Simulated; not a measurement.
# Al(111) / 1 layer Rh(111) / Al(111): resistance against film thickness, part 2 of 2

How does the resistance across the layers grow with the film in Al(111) / 1 layer Rh(111) / Al(111)?

unnamed code; plane-wave DFT, PBE, PAW files; ballistic transport by layer matching (Landauer), zero bias; PAW set soft_1.

So far. Step 2 (With 1 layer): The lead's potential steps by 9.3 meV from period to period, small in itself. The program estimates the junction's conductance to 4.5 % from the k-mesh, 0.3 % from the leads' distance from neutral and 2.2 % from their steps. Step 3 (With 3 layers, k-mesh 15×15×1, film layers 3): The conductance of the junction is 6.6e14 S/m², 28 % under the 9.1e14 S/m² of the last finished run.

## Step 4: With 5 layers, k-mesh 15×15×1, film layers 5

The stack now holds 5 film layers; the k-mesh follows the cell, and the energies span -0.27 to 0.27 eV.

System of this step: Al(111) / 5 layers Rh(111) / Al(111). The cell holds 15 atoms: 10 Al and 5 Rh. Cell: a = 2.862 Å, b = 2.862 Å, c = 33.062 Å, α = 90.0°, β = 90.0°, γ = 120.0°. It derives from Al and Rh. Regions: lead, 10 atoms (10 Al); films, 5 atoms (5 Rh). The structure is stacked along c, and the current runs across the ab planes.

input.yaml

```yaml
crystal:
  lattice:
    - [2.862347037, 0.0, 0.0]
    - [-1.4311735185, 2.4788652485, 0.0]
    - [0.0, 0.0, 33.0615070998]
  atoms:
    - { symbol: Al, position: [0.0, 0.0, 0.0353446768] }
    - { symbol: Al, position: [0.3333333333, 0.6666666667, 0.1060340305] }
    - { symbol: Al, position: [0.6666666667, 0.3333333333, 0.1767233842] }
    - { symbol: Al, position: [0.0, 0.0, 0.2474127379] }
    - { symbol: Rh, position: [0.3333333333, 0.6666666667, 0.3120680611] }
    - { symbol: Rh, position: [0.6666666667, 0.3333333333, 0.3706893537] }
    - { symbol: Rh, position: [0.0, 0.0, 0.4293106463] }
    - { symbol: Rh, position: [0.3333333333, 0.6666666667, 0.4879319389] }
    - { symbol: Rh, position: [0.6666666667, 0.3333333333, 0.5465532315] }
    - { symbol: Al, position: [0.0, 0.0, 0.6112085547] }
    - { symbol: Al, position: [0.3333333333, 0.6666666667, 0.6818979084] }
    - { symbol: Al, position: [0.6666666667, 0.3333333333, 0.7525872621] }
    - { symbol: Al, position: [0.0, 0.0, 0.8232766158] }
    - { symbol: Al, position: [0.3333333333, 0.6666666667, 0.8939659695] }
    - { symbol: Al, position: [0.6666666667, 0.3333333333, 0.9646553232] }
kpoints:
  mp_grid: { grid: [15, 15, 1] }
hamiltonian:
  xc: pbe
  pseudopotentials: { kind: paw, paw: { folder: soft_1 } }
scf:
  occupations: { method: fermi_dirac, width: 0.1 }
output:
  transmission:
    leads: [[0, 1]]
    kmesh: [30, 30]
    e_range: [-0.27, 0.27]
    de: 0.036
  write_potential: true
  write_density: true
  volumetric_format: npy
```

On the command line:

```
$ dft run input.yaml --threads 4 --pin off --max-ram 15360MiB --backend cpu --events-out ev --progress --plain --runs-dir out
```

Numbers of over 12 decimals in the logs are rounded to 6 here.

Log:

```text
[...]
Crystal: 15 atoms, lattice volume = 234.584 Å³
Basis set: ecut = 420 eV, 4623 PW (Γ)
Bands: 73, of which v1, the nominal top of the filled ones, is band 58 counted from 1 (57 counted from 0)
Symmetry: 12 space group operations
[...]
k-points: 27 of 225
[...]
--- Transmission ---
  basis      : 61 plane waves across, 47 finite elements along
  points     : 91, standing for a mesh of 30 x 30
[...]
filled         : 18.6 meV over the level at which it is neutral
    channels       : 1.354444e0 a spin
[...]
slowest decay  : 0.0624 /Å at (0.3000, 0.3000)
  junction   : crystal 0 to crystal 0, -1.64 to 29.09 Å
    transmission   : 6.492102e-1 a spin
[...]
resistance     : 7.9175e-4 Ω µm² beyond half of each lead's own
[key lines of the parts left out:]
SCF converged after 10 iterations
Free energy (F): -37389.648892 eV
Fermi energy:    12.099183 eV
```

The job ended after 34 s (4 threads of Intel Xeon Platinum 8488C (Sapphire Rapids), shared host; peak memory 0.91 GiB; 2.1 min of CPU time).

Numbers from this step:

```
free energy                                                                : -37389.6489 eV
energy at zero smearing                                                    : -37389.4505 eV
Fermi energy                                                               : 12.10 eV
step of the lead's potential                                               : 6.8 meV
ballistic conductance of the lead                                          : 1.48e15 S/m²
estimated errors of the lead's conductance                                 : 0, 3.8, 0.3 % (band edges, k-mesh, distance from neutral)
lead conductance per cell                                                  : 1.352 G₀
conductance of the junction                                                : 6.81e14 S/m²
junction conductance per cell                                              : 0.6234 G₀
estimated errors of the junction's conductance                             : 0.4, 0, 6.1, 8.1, 2.7 % (energy step, band edges, k-mesh, leads' steps, distance from neutral)
area resistance that the stack adds (contact term taken off, spin by spin) : 0.7918 fΩ m²
```

Per spin. Table of transmission, zone mean by energy, zero at the Fermi level:

```
energy (eV)  transmission, zone mean
     -0.270                    0.503
     -0.234                    0.504
     -0.198                    0.512
     -0.162                    0.536
     -0.126                    0.537
     -0.090                    0.531
     -0.054                    0.571
     -0.018                    0.608
      0.018                    0.649
      0.054                    0.671
      0.090                    0.692
      0.126                    0.695
      0.162                    0.709
      0.198                    0.740
      0.234                    0.799
      0.270                    0.836
```

The conductance of the junction is 6.8e14 S/m², 3.6 % over the 6.6e14 S/m² of the last finished run, within the error estimates, leads' steps apart, of 5 and 6.1 %.

## Step 5: With 7 layers, k-mesh 15×15×1, film layers 7

The stack now holds 7 film layers; the k-mesh follows the cell, and the energies span -0.27 to 0.27 eV.

System of this step: Al(111) / 7 layers Rh(111) / Al(111). The cell holds 15 atoms: 8 Al and 7 Rh. Its edges and angles: a = 2.862 Å, b = 2.862 Å, c = 32.264 Å, α = 90.0°, β = 90.0°, γ = 120.0°. It derives from Al and Rh. Regions: lead, 8 atoms (8 Al); films, 7 atoms (7 Rh). The structure is stacked along c, and the current runs across the ab planes.

input.yaml, the sections that differ from step 4:

```yaml
crystal:
  lattice:
    - [2.862347037, 0.0, 0.0]
    - [-1.4311735185, 2.4788652485, 0.0]
    - [0.0, 0.0, 32.2635305247]
  atoms:
    - { symbol: Al, position: [0.0, 0.0, 0.0362188597] }
    - { symbol: Al, position: [0.3333333333, 0.6666666667, 0.108656579] }
    - { symbol: Al, position: [0.6666666667, 0.3333333333, 0.1810942984] }
    - { symbol: Al, position: [0.0, 0.0, 0.2535320177] }
    - { symbol: Rh, position: [0.3333333333, 0.6666666667, 0.3197864663] }
    - { symbol: Rh, position: [0.6666666667, 0.3333333333, 0.3798576442] }
    - { symbol: Rh, position: [0.0, 0.0, 0.4399288221] }
    - { symbol: Rh, position: [0.3333333333, 0.6666666667, 0.5] }
    - { symbol: Rh, position: [0.6666666667, 0.3333333333, 0.5600711779] }
    - { symbol: Rh, position: [0.0, 0.0, 0.6201423558] }
    - { symbol: Rh, position: [0.3333333333, 0.6666666667, 0.6802135337] }
    - { symbol: Al, position: [0.6666666667, 0.3333333333, 0.7464679823] }
    - { symbol: Al, position: [0.0, 0.0, 0.8189057016] }
    - { symbol: Al, position: [0.3333333333, 0.6666666667, 0.891343421] }
    - { symbol: Al, position: [0.6666666667, 0.3333333333, 0.9637811403] }
# kpoints, hamiltonian, scf, output: as in step 4
```

Log:

```text
[...]
Crystal: 15 atoms, lattice volume = 228.922 Å³
Basis set: ecut = 420 eV, 4499 PW (Γ)
Bands: 87, of which v1, the nominal top of the filled ones, is band 72 counted from 1 (71 counted from 0)
Symmetry: 12 space group operations
[...]
k-points: 27 of 225
[...]
--- Transmission ---
  basis      : 61 plane waves across, 48 finite elements along
  points     : 91, standing for a mesh of 30 x 30
[...]
filled         : 18.8 meV over the level at which it is neutral
    channels       : 1.354444e0 a spin
[...]
slowest decay  : 0.0624 /Å at (0.3000, 0.3000)
  junction   : crystal 0 to crystal 0, 0.70 to 30.62 Å
    transmission   : 6.438940e-1 a spin
[...]
resistance     : 7.7184e-4 Ω µm² beyond half of each lead's own
[key lines of the parts left out:]
SCF converged after 10 iterations
Free energy (F): -49119.816951 eV
Fermi energy:    13.943202 eV
```

Run time: 41 s. Hardware: 4 threads; peak memory 0.96 GiB; 2.5 min of CPU time.

Numbers from this step:

* free energy: -49119.8170 eV
* energy at zero smearing: -49119.5831 eV
* Fermi energy: 13.94 eV
* step of the lead's potential: 6.3 meV
* lead conductance per cell: 1.353 G₀
* conductance of the junction: 6.90e14 S/m²
* junction conductance per cell: 0.6320 G₀
* estimated errors of the junction's conductance: 0.2, 0, 6.7, 7.6, 1.3 % (energy step, band edges, k-mesh, leads' steps, distance from neutral)
* area resistance that the stack adds (contact term taken off, spin by spin): 0.7718 fΩ m²

Per spin. Transmission, zone mean against energy, zero at the Fermi level:

```
energy (eV)  transmission, zone mean
     -0.270                    0.526
     -0.234                    0.561
     -0.198                    0.571
     -0.162                    0.575
     -0.126                    0.613
     -0.090                    0.604
     -0.054                    0.596
     -0.018                    0.632
      0.018                    0.644
      0.054                    0.635
      0.090                    0.677
      0.126                    0.725
      0.162                    0.694
      0.198                    0.708
      0.234                    0.731
      0.270                    0.719
```

The conductance of the junction is 6.9e14 S/m², 1.4 % over the 6.8e14 S/m² of the last finished run, within the error estimates, leads' steps apart, of 6.1 and 6.7 %.

## Step 6: With 9 layers, k-mesh 15×15×1, film layers 9

The stack now holds 9 film layers; the k-mesh follows the cell, and the energies span -0.27 to 0.27 eV.

System of this step: Al(111) / 9 layers Rh(111) / Al(111). The cell holds 18 atoms: 9 Al and 9 Rh. Cell: a = 2.862 Å, b = 2.862 Å, c = 38.477 Å, α = 90.0°, β = 90.0°, γ = 120.0°. It derives from Al and Rh. Regions: lead, 9 atoms (9 Al); films, 9 atoms (9 Rh). The structure is stacked along c, and the current runs across the ab planes.

input.yaml, the sections that differ from step 5:

```yaml
crystal:
  lattice:
    - [2.862347037, 0.0, 0.0]
    - [-1.4311735185, 2.4788652485, 0.0]
    - [0.0, 0.0, 38.4768436571]
  atoms:
    - { symbol: Al, position: [0.0, 0.0, 0.03037017] }
    - { symbol: Al, position: [0.3333333333, 0.6666666667, 0.0911105101] }
    - { symbol: Al, position: [0.6666666667, 0.3333333333, 0.1518508502] }
    - { symbol: Al, position: [0.0, 0.0, 0.2125911903] }
    - { symbol: Rh, position: [0.3333333333, 0.6666666667, 0.2681467459] }
    - { symbol: Rh, position: [0.6666666667, 0.3333333333, 0.3185175169] }
    - { symbol: Rh, position: [0.0, 0.0, 0.3688882879] }
    - { symbol: Rh, position: [0.3333333333, 0.6666666667, 0.4192590589] }
    - { symbol: Rh, position: [0.6666666667, 0.3333333333, 0.46962983] }
    - { symbol: Rh, position: [0.0, 0.0, 0.520000601] }
    - { symbol: Rh, position: [0.3333333333, 0.6666666667, 0.570371372] }
    - { symbol: Rh, position: [0.6666666667, 0.3333333333, 0.620742143] }
    - { symbol: Rh, position: [0.0, 0.0, 0.6711129141] }
    - { symbol: Al, position: [0.3333333333, 0.6666666667, 0.7266684696] }
    - { symbol: Al, position: [0.6666666667, 0.3333333333, 0.7874088097] }
    - { symbol: Al, position: [0.0, 0.0, 0.8481491498] }
    - { symbol: Al, position: [0.3333333333, 0.6666666667, 0.9088894899] }
    - { symbol: Al, position: [0.6666666667, 0.3333333333, 0.96962983] }
# kpoints, hamiltonian, scf, output: as in step 5
```

Log:

```text
[...]
Crystal: 18 atoms, lattice volume = 273.008 Å³
Basis set: ecut = 420 eV, 5361 PW (Γ)
Bands: 108, of which v1, the nominal top of the filled ones, is band 90 counted from 1 (89 counted from 0)
Symmetry: 12 space group operations
[...]
k-points: 27 of 225
[...]
--- Transmission ---
  basis      : 61 plane waves across, 59 finite elements along
  points     : 91, standing for a mesh of 30 x 30
[...]
filled         : 20.6 meV over the level at which it is neutral
    channels       : 1.354444e0 a spin
[...]
slowest decay  : 0.0620 /Å at (0.3000, 0.3000)
  junction   : crystal 0 to crystal 0, -0.70 to 35.44 Å
    transmission   : 5.594262e-1 a spin
[...]
resistance     : 9.3703e-4 Ω µm² beyond half of each lead's own
[key lines of the parts left out:]
SCF converged after 10 iterations
Free energy (F): -62462.483580 eV
Fermi energy:    14.420650 eV
```

Run time: 53 s. Hardware: 4 threads; peak memory 1.2 GiB; 3.2 min of CPU time.

Numbers from this step:

```yaml
free_energy: -62462.4836 eV
energy_at_zero_smearing: -62462.1784 eV
fermi_energy: 14.42 eV
step_of_the_lead_s_potential: 5 meV
estimated_errors_of_the_lead_s_conductance: 0, 3.8, 0.4 % (band edges, k-mesh, distance from neutral)
conductance_of_the_junction: 6.20e14 S/m²
junction_conductance_per_cell: 0.5674 G₀
estimated_errors_of_the_junction_s_conductance: 0.1, 0, 5.5, 9.1, 1.2 % (energy step, band edges, k-mesh, leads' steps, distance from neutral)
area_resistance_that_the_stack_adds_contact_term_taken_off_spin_by_spin: 0.9370 fΩ m²
```

Per spin. Transmission, zone mean against energy, zero at the Fermi level:

```
energy (eV)  transmission, zone mean
     -0.270                    0.510
     -0.234                    0.535
     -0.198                    0.591
     -0.162                    0.584
     -0.126                    0.547
     -0.090                    0.548
     -0.054                    0.543
     -0.018                    0.571
      0.018                    0.559
      0.054                    0.615
      0.090                    0.629
      0.126                    0.625
      0.162                    0.668
      0.198                    0.712
      0.234                    0.721
      0.270                    0.735
```

The conductance of the junction is 6.2e14 S/m², 10 % under the 6.9e14 S/m² of the last finished run, no more than the error estimates, leads' steps apart, of 6.7 and 5.5 % together.

## Step 7: All levels side by side

Times are for 4 threads of Intel Xeon Platinum 8488C (Sapphire Rapids), shared host. Results by setting:

```
no.  film layers  area resistance that the stack adds (contact term taken off, spin by spin) (fΩ m²)  conductance of the junction (S/m²)  time  memory (GiB)
  1            1                                                                              0.4204                             9.10e14  47 s          0.59
  2            3                                                                              0.8439                             6.57e14  28 s          0.68
  3            5                                                                              0.7918                             6.81e14  34 s          0.91
  4            7                                                                              0.7718                             6.90e14  41 s          0.96
  5            9                                                                              0.9370                             6.20e14  53 s           1.2
```

## Step 8: With 3 layers

The same run once more with an input made wrong on purpose.

This step: plane-wave DFT, PBE, PAW files; ballistic transport by layer matching (Landauer), zero bias; changed: output.transmission.temperature = 0.5, scf.max_iter = 100.

System of this step: Al(111) / 3 layers Rh(111) / Al(111). The cell holds 12 atoms: 9 Al and 3 Rh. Its edges and angles: a = 2.862 Å, b = 2.862 Å, c = 26.848 Å, α = 90.0°, β = 90.0°, γ = 120.0°. It derives from Al and Rh. Regions: lead, 9 atoms (9 Al); films, 3 atoms (3 Rh). The structure is stacked along c, and the current runs across the ab planes.

input.yaml

```yaml
crystal:
  lattice:
    - [2.862347037, 0.0, 0.0]
    - [-1.4311735185, 2.4788652485, 0.0]
    - [0.0, 0.0, 26.8481939674]
  atoms:
    - { symbol: Al, position: [0.0, 0.0, 0.043524279] }
    - { symbol: Al, position: [0.3333333333, 0.6666666667, 0.130572837] }
    - { symbol: Al, position: [0.6666666667, 0.3333333333, 0.2176213949] }
    - { symbol: Al, position: [0.0, 0.0, 0.3046699529] }
    - { symbol: Rh, position: [0.3333333333, 0.6666666667, 0.3842880616] }
    - { symbol: Rh, position: [0.6666666667, 0.3333333333, 0.456475721] }
    - { symbol: Rh, position: [0.0, 0.0, 0.5286633804] }
    - { symbol: Al, position: [0.3333333333, 0.6666666667, 0.6082814891] }
    - { symbol: Al, position: [0.6666666667, 0.3333333333, 0.6953300471] }
    - { symbol: Al, position: [0.0, 0.0, 0.7823786051] }
    - { symbol: Al, position: [0.3333333333, 0.6666666667, 0.869427163] }
    - { symbol: Al, position: [0.6666666667, 0.3333333333, 0.956475721] }
kpoints:
  mp_grid: { grid: [15, 15, 1] }
hamiltonian:
  xc: pbe
  pseudopotentials: { kind: paw, paw: { folder: soft_1 } }
scf:
  occupations: { method: fermi_dirac, width: 0.1 }
  max_iter: 100
output:
  transmission:
    leads: [[0, 1]]
    kmesh: [30, 30]
    e_range: [-0.27, 0.27]
    de: 0.036
    temperature: 0.5
  write_potential: true
  write_density: true
  volumetric_format: npy
```

Log:

```text
Error: invalid value for `output.transmission.temperature`: must be finite and ≥ 1.2; got 0.5 K
```

It took 0.05 s on 4 threads; peak memory 0.072 GiB.

The program refused the input before any cycle.

The program's message: “Error: invalid value for `output.transmission.temperature`: must be finite and ≥ 1.2; got 0.5 K”

The change that led to it: output.transmission.temperature = 0.5.

## Step 9: What came out

| Property | Result |
| --- | --- |
| area resistance, 1 layer | 0.420 fΩ m² |
| area resistance, 3 layers | 0.844 fΩ m² |
| area resistance, 5 layers | 0.792 fΩ m² |
| area resistance, 7 layers | 0.772 fΩ m² |
| area resistance, 9 layers | 0.937 fΩ m² |

**Reading.** The stack adds 0.42 fΩ m² with 1 layer and 0.94 fΩ m² with 9. From 3 layers on no step exceeds the two runs' error estimates together, as expected where only the two interfaces scatter; half the mean, 0.42 fΩ m², is a rough coherent figure for one interface. Atoms sit on ideal sites and aren't relaxed. Rh(111) is stretched by 6.4 % in plane to fit Al(111).

[Logs are printed without paths, hosts, clocks, repeated set-up lines and the standing remarks that a program may print on its own settings, such as how far it seeks lower states.]

[Hosts, paths, dates, database ids (printed as entryN), source tags and the programs' standing remarks are cut or masked in the printed files.]
